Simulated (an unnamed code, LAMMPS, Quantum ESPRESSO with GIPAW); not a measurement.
# Si7Zn5O19: predicting 17O parameters site by site

The model is a silicate glass of 31 atoms, Si7Zn5O19, relaxed by DFT.

```
Si Zn O
1.0
     7.52248    0.01174   -0.23094
     0.01174    7.31141    0.36174
    -0.23094    0.36174    7.09193
Si Zn O
7 5 19
Direct
  0.42246 0.89715 0.77820
  0.48478 0.03151 0.18715
  0.81480 0.45990 0.92905
  0.04173 0.75885 0.69530
  0.24932 0.24173 0.62869
  0.54897 0.53464 0.61929
  0.16806 0.76037 0.26848
  0.49716 0.48818 0.19574
  0.15135 0.32177 0.17154
  0.87871 0.09665 0.44418
  0.98035 0.06019 0.92398
  0.77670 0.75096 0.25218
  0.41054 0.24051 0.17640
  0.40313 0.07780 0.62351
  0.64048 0.56584 0.41758
  0.90714 0.28154 0.05837
  0.51346 0.95472 0.97943
  0.07446 0.71787 0.47600
  0.96263 0.58037 0.81290
  0.99850 0.86449 0.14357
  0.53752 0.73510 0.70119
  0.22648 0.80734 0.81240
  0.24063 0.57436 0.19034
  0.68046 0.99840 0.30407
  0.90778 0.93747 0.68938
  0.16813 0.21880 0.83263
  0.70470 0.58333 0.06122
  0.67081 0.39071 0.76819
  0.35455 0.43864 0.59022
  0.33684 0.89675 0.28839
  0.09733 0.23144 0.44686
```

Atoms are numbered through the whole cell, in this order.

```
atom       surroundings    further  mean bond (Å)  bridge angle (°)
 O13  non-bridging Si-O  near 2 Zn          1.621                 -
 O14   bridging Si-O-Si          -          1.652               123
 O15  non-bridging Si-O  near 2 Zn          1.625                 -
 O16  non-bridging Si-O  near 2 Zn          1.646                 -
 O17   bridging Si-O-Si          -          1.649               148
 O18   bridging Si-O-Si          -          1.662               153
 O19   bridging Si-O-Si          -          1.624               156
 O20  non-bridging Si-O  near 2 Zn          1.648                 -
 O21   bridging Si-O-Si          -          1.631               151
 O22   bridging Si-O-Si          -          1.635               141
 O23  non-bridging Si-O  near 2 Zn          1.627                 -
 O24  non-bridging Si-O  near 2 Zn          1.650                 -
 O25  non-bridging Si-O  near 2 Zn          1.645                 -
 O26  non-bridging Si-O  near 1 Zn          1.601                 -
 O27  non-bridging Si-O  near 2 Zn          1.628                 -
 O28   bridging Si-O-Si          -          1.646               123
 O29   bridging Si-O-Si          -          1.644               143
 O30   bridging Si-O-Si          -          1.633               149
 O31  non-bridging Si-O  near 2 Zn          1.678                 -
```

Q: Estimate the NMR parameters of these atoms (PBE; GIPAW shieldings, PAW field gradients).

Shifts follow from reference lines fitted to measured solids with this functional and these files. 17O: δ = (263.5 − σ) / 1.182, zero at liquid water, fitted to 7 measured sites in Al2O3, Li2SO4·H2O, MgO, Na2Si2O5 and SiO2, with a scatter of 5.0 ppm (standard error over the points kept). Those crystals were relaxed in atoms and cell by the unnamed code on the PAW set used for this model (soft_1). The σ that goes into the line is σ_iso plus the shape term of a spherical sample, 8.7 ppm here.

σ_iso holds no macroscopic shape term. C_Q is for 17O.

```
atom  σ_iso (ppm)  span (ppm)  δ_iso (ppm)  C_Q (MHz)   η_Q
 O13        227.8        72.6         22.8       5.06  0.75
 O14        177.2        48.7         65.6      -5.55  0.47
 O15        210.4       115.8         37.6       4.15  0.71
 O16        199.6        52.9         46.7       4.11  0.62
 O17        193.4        76.0         52.0      -6.40  0.19
 O18        177.8        81.8         65.2      -6.30  0.33
 O19        199.9        79.9         46.5      -6.60  0.04
 O20        195.8        66.2         49.9       4.74  0.47
 O21        200.9        67.9         45.6      -6.66  0.13
 O22        177.5        54.4         65.5      -5.83  0.31
 O23        221.1        79.1         28.5       5.08  0.76
 O24        221.3        52.2         28.3       6.16  0.66
 O25        196.4        39.5         49.4       4.95  0.24
 O26        181.7        97.6         61.8      -4.43  0.68
 O27        208.2        65.8         39.4       4.94  0.54
 O28        188.9        58.1         55.8      -5.00  0.58
 O29        194.9        68.8         50.7      -6.30  0.05
 O30        193.8        66.1         51.6      -6.39  0.20
 O31        207.4        68.3         40.1       5.11  0.84
```

Non-bridging oxygens have smaller couplings than bridging ones (mean P_Q 5.2 against 6.2 MHz), as their bonds to the modifiers are more ionic. The shares of structural units belong to this one small cell, cooled at 50 K/ps, and are not those of a real glass. In tests on four oxide crystals this set-up gave field gradients 4 to 9 % above those of a second PAW code at oxygen, and 6 % below at Al in corundum. The k mesh (2×2×2, shifted) is coarse and was not converged for this cell. The reference line of 17O has a scatter of 5.0 ppm.

Wall times in the study that this comes from, which may hold more runs than are used here (PBE, Zn5Si7O19, 31 atoms, k-mesh 2×2×2), on shared hosts:

| program | run | cutoff | hardware | wall time |
| --- | --- | --- | --- | --- |
| unnamed code | SCF and fields at the nuclei | 420 eV | 4 threads of Arm Neoverse V1 | 17 s |

Each time is that of one step. Some steps read the files of earlier runs, which need not all be listed here.

[Logs are printed without paths, hosts, clocks, repeated set-up lines and the standing remarks that a program may print on its own settings, such as how far it seeks lower states.]

[Hosts, paths, dates, database ids (printed as entryN), source tags and the programs' standing remarks are cut or masked in the printed files.]

[Where a shifted k mesh is named, it is that of the shielding runs; field gradients and relaxations by the unnamed code can have run on the unshifted mesh.]

[This study's Quantum ESPRESSO runs used a patched development version (8.0dev).]
